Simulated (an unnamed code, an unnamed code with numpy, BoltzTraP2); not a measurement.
# LiTlBr2 (invented, alpha-NaFeO2 type): deformation potentials from strained cells, part 2 of 2

Aim: how do the band edges of LiTlBr2 (invented, alpha-NaFeO2 type) move and split under small strains? The cell was relaxed beforehand at this level; its volume lies 1.9 % under that of the starting entry.

unnamed code; DFT PBE, scalar-relativistic, plane waves, PAW.

So far. Step 5 (Strained cell: uniform, -0.5 %): The pressure is 0.32 GPa.

**8. Strained cell: along z, +0.5 % (continued)**

From the run's Fermi level; bands 1 to 15 are filled. Levels at the listed points:

```csv
k1,k2,k3,band 13 (eV),band 14 (eV),band 15 (eV),band 16 (eV),band 17 (eV),band 18 (eV)
0,0.5,0.5,-2.878,-2.363,-2.274,1.106,3.618,3.796
0.5,0,0.5,-2.878,-2.363,-2.274,1.106,3.618,3.796
0.5,0.5,0,-2.878,-2.363,-2.274,1.106,3.618,3.796
0.5,0.5,0.5,-2.139,-2.139,-1.106,1.904,4.324,4.958
```

**9. Strained cell: along z, -0.5 %**

The same strain reversed: the difference of the two runs gives the linear term.

The cell differs from the one that the last finished run ended in (a 7.920 → 7.849 Å, b 7.920 → 7.849 Å, c 7.920 → 7.849 Å, α 30.9 → 31.2°, β 30.9 → 31.2°, γ 30.9 → 31.2°).

input.yaml reads:

```yaml
crystal:
  lattice:
    - [2.1117154398, 1.2191994777, 7.4602715816]
    - [-2.1117154398, 1.2191994777, 7.4602715816]
    - [0.0, -2.4383989553, 7.4602715816]
  atoms:
    - { symbol: Li, position: [1.0, 0.0, 0.0] }
    - { symbol: Tl, position: [0.5, 0.5, 0.5] }
    - { symbol: Br, position: [0.2672834108, 0.2672834108, 0.2672834108] }
    - { symbol: Br, position: [0.7327165892, 0.7327165892, 0.7327165892] }
kpoints:
  mp_grid: { grid: [6, 6, 6] }
hamiltonian:
  xc: pbe
scf:
  occupations: { method: gaussian, width: 0.01 }
  n_extra_bands: 7
output:
  forces: true
  stress: true
  eigenvalues: true
  eigenstates:
    kpoints: [[0.0, 0.5, 0.5], [0.5, 0.0, 0.5], [0.5, 0.5, 0.0], [0.5, 0.5, 0.5]]
  write_potential: true
  volumetric_format: npy
relax:
  adjacent_minimum: "off"
  f_tol: 0.002
  max_steps: 30
```

The run is started by

```bash
$ dft run input.yaml --threads 2 --pin off --max-ram 5120MiB --backend cpu --events-out ev --progress --plain --runs-dir out
```

Numbers of over 12 decimals in the logs are rounded to 6 here.

The log of the run:

```text
[...]
Crystal: 4 atoms, lattice volume = 115.243 Å³
Basis set: ecut = 420 eV, 2221 PW (Γ), FFT grids on a1−a2, a2, −a2+a3, exchange–correlation on 60×108×60 points (8 copies of the dense FFT grid, shifted against one another)
Bands: 22, of which v1, the nominal top of the filled ones, is band 15 counted from 1 (14 counted from 0)
Symmetry: 12 space group operations
[...]
--- Relaxed structure (3 steps of the walk, 3 accepted, 0 SCFs on fresh bases) ---
  F+E_penalty+E_count = -17219.86993290 eV   max|allowed force component| = 1.215e-6 eV/Å
  atoms:
    - { symbol: Li, position: [1.0, 0.0, 0.0] }
    - { symbol: Tl, position: [0.5, 0.5, 0.5] }
    - { symbol: Br, position: [0.267368, 0.267368, 0.267368] }
    - { symbol: Br, position: [0.732632, 0.732632, 0.732632] }
[key lines of the parts left out:]
SCF converged after 4 iterations
Free energy (F): -17219.869933 eV
Fermi energy:    4.637333 eV
P = ⅓ Tr σ = 0.1278 GPa (1.278 kbar)
```

Elapsed: 6.5 s, on 2 threads of Arm Neoverse V2, shared host; peak memory 0.4 GiB.

From the run's Fermi level; bands 1 to 15 are filled. Levels at the listed points:

```csv
k1,k2,k3,band 13 (eV),band 14 (eV),band 15 (eV),band 16 (eV),band 17 (eV),band 18 (eV)
0,0.5,0.5,-2.906,-2.4,-2.327,1.104,3.606,3.77
0.5,0,0.5,-2.906,-2.4,-2.327,1.104,3.606,3.77
0.5,0.5,0,-2.906,-2.4,-2.327,1.104,3.606,3.77
0.5,0.5,0.5,-2.202,-2.202,-1.104,1.873,4.277,4.92
```

**10. Deformation potentials**

Levels of different cells share no zero. Differences between bands need none; single edges are taken against a deep semicore band.

This step: DFT PBE, scalar-relativistic, plane waves, PAW (unnamed code with numpy post-processing).

This step gave:

```yaml
modulus_for_uniform_scaling_voigt: 20.1 GPa
conduction_volume_potential: 3.148 eV, from the deepest semicore band
valence_volume_potential: 0.213 eV, from the deepest semicore band
longitudinal_constants: 22.9, 22.9, 42.4 GPa, along x, y and z of the run's Cartesian frame, ions relaxed
effective_acoustic_potentials: 4.67, 2.52 eV, electrons and holes, as the scattering model takes them: the volume part, with a shear part where a uniaxial potential or b and d were obtained; below cubic symmetry the r.m.s. over the strain directions that were run, each counted once
bulk_modulus: 18.7 GPa
volume_deformation_potential_of_the_gap: 2.935 eV, dE_gap/dlnV
pressure_coefficient_of_the_gap: -198.6 meV/GPa
```

Central differences at +-0.005; hydro per unit volume strain; mean over a degenerate set; potential at the nuclei: smooth potential under a Gaussian of 0.2 Å, mean over atoms; neither reference gives absolute potentials. Deformation, by row:

```csv
strain,band,point,kx (Å⁻¹),ky (Å⁻¹),kz (Å⁻¹),"dE/d(strain), from the electrostatic potential at the nuclei (eV)",the same from the deepest semicore band (eV),lowest branch less the mean (eV),highest branch less the mean (eV)
hydro,conduction,F,0.744,0.429,-0.279,-,3.148,-,-
hydro,valence,T,0,0,-0.419,-,0.213,-,-
xx,conduction,F,0.744,0.429,-0.279,-,6.756,-,-
xx,conduction,F,0,-0.859,-0.279,-,4.433,-,-
xx,valence,T,0,0,-0.419,-,1.838,-,-
zz,conduction,F,0.744,0.429,-0.279,-,-2.566,-,-
zz,valence,T,0,0,-0.419,-,-3.059,-,-
```

One per cent more volume, by uniform scaling, moves the gap of 2.21 eV by +29 meV.

**11. What came out**

```
modulus for uniform scaling (Voigt)     : 20.1 GPa
conduction volume potential             : 3.148 eV, from the deepest semicore band
valence volume potential                : 0.213 eV, from the deepest semicore band
longitudinal constants                  : 22.9, 22.9, 42.4 GPa, along x, y and z of the run's Cartesian frame, ions relaxed
effective acoustic potentials           : 4.67, 2.52 eV, electrons and holes, as the scattering model takes them: the volume part, with a shear part where a uniaxial potential or b and d were obtained; below cubic symmetry the r.m.s. over the strain directions that were run, each counted once
bulk modulus                            : 18.7 GPa
volume deformation potential of the gap : 2.935 eV, dE_gap/dlnV
pressure coefficient of the gap         : -198.6 meV/GPa
```

What this shows: The gap changes by 2.94 eV per unit of uniform volume strain, and by -199 meV per GPa of hydrostatic pressure. Uniform shrinking of the cell narrows the gap. Pressure strains the axes unevenly, so the pressure coefficient follows from the strain along each axis and is not the volume potential over the bulk modulus. Differences between bands need no reference. Shifts of a single edge depend on the reference, and the one used here is not absolute. Spin–orbit coupling is left out, which can shift and split bands of the heavier elements. The structure was built on a prototype and is not known to exist; its stability against other structures was not tested. Below cubic symmetry pressure strains the axes unequally, so the pressure coefficient is built from the potentials along the axes and differs from −a/B.

[Launcher and loader lines and one remark on files are left out of these logs.]

[Logs are printed without paths, hosts, clocks, repeated set-up lines and the standing remarks that a program may print on its own settings, such as how far it seeks lower states.]

[Hosts, paths, dates, database ids (printed as entryN), source tags and the programs' standing remarks are cut or masked in the printed files.]
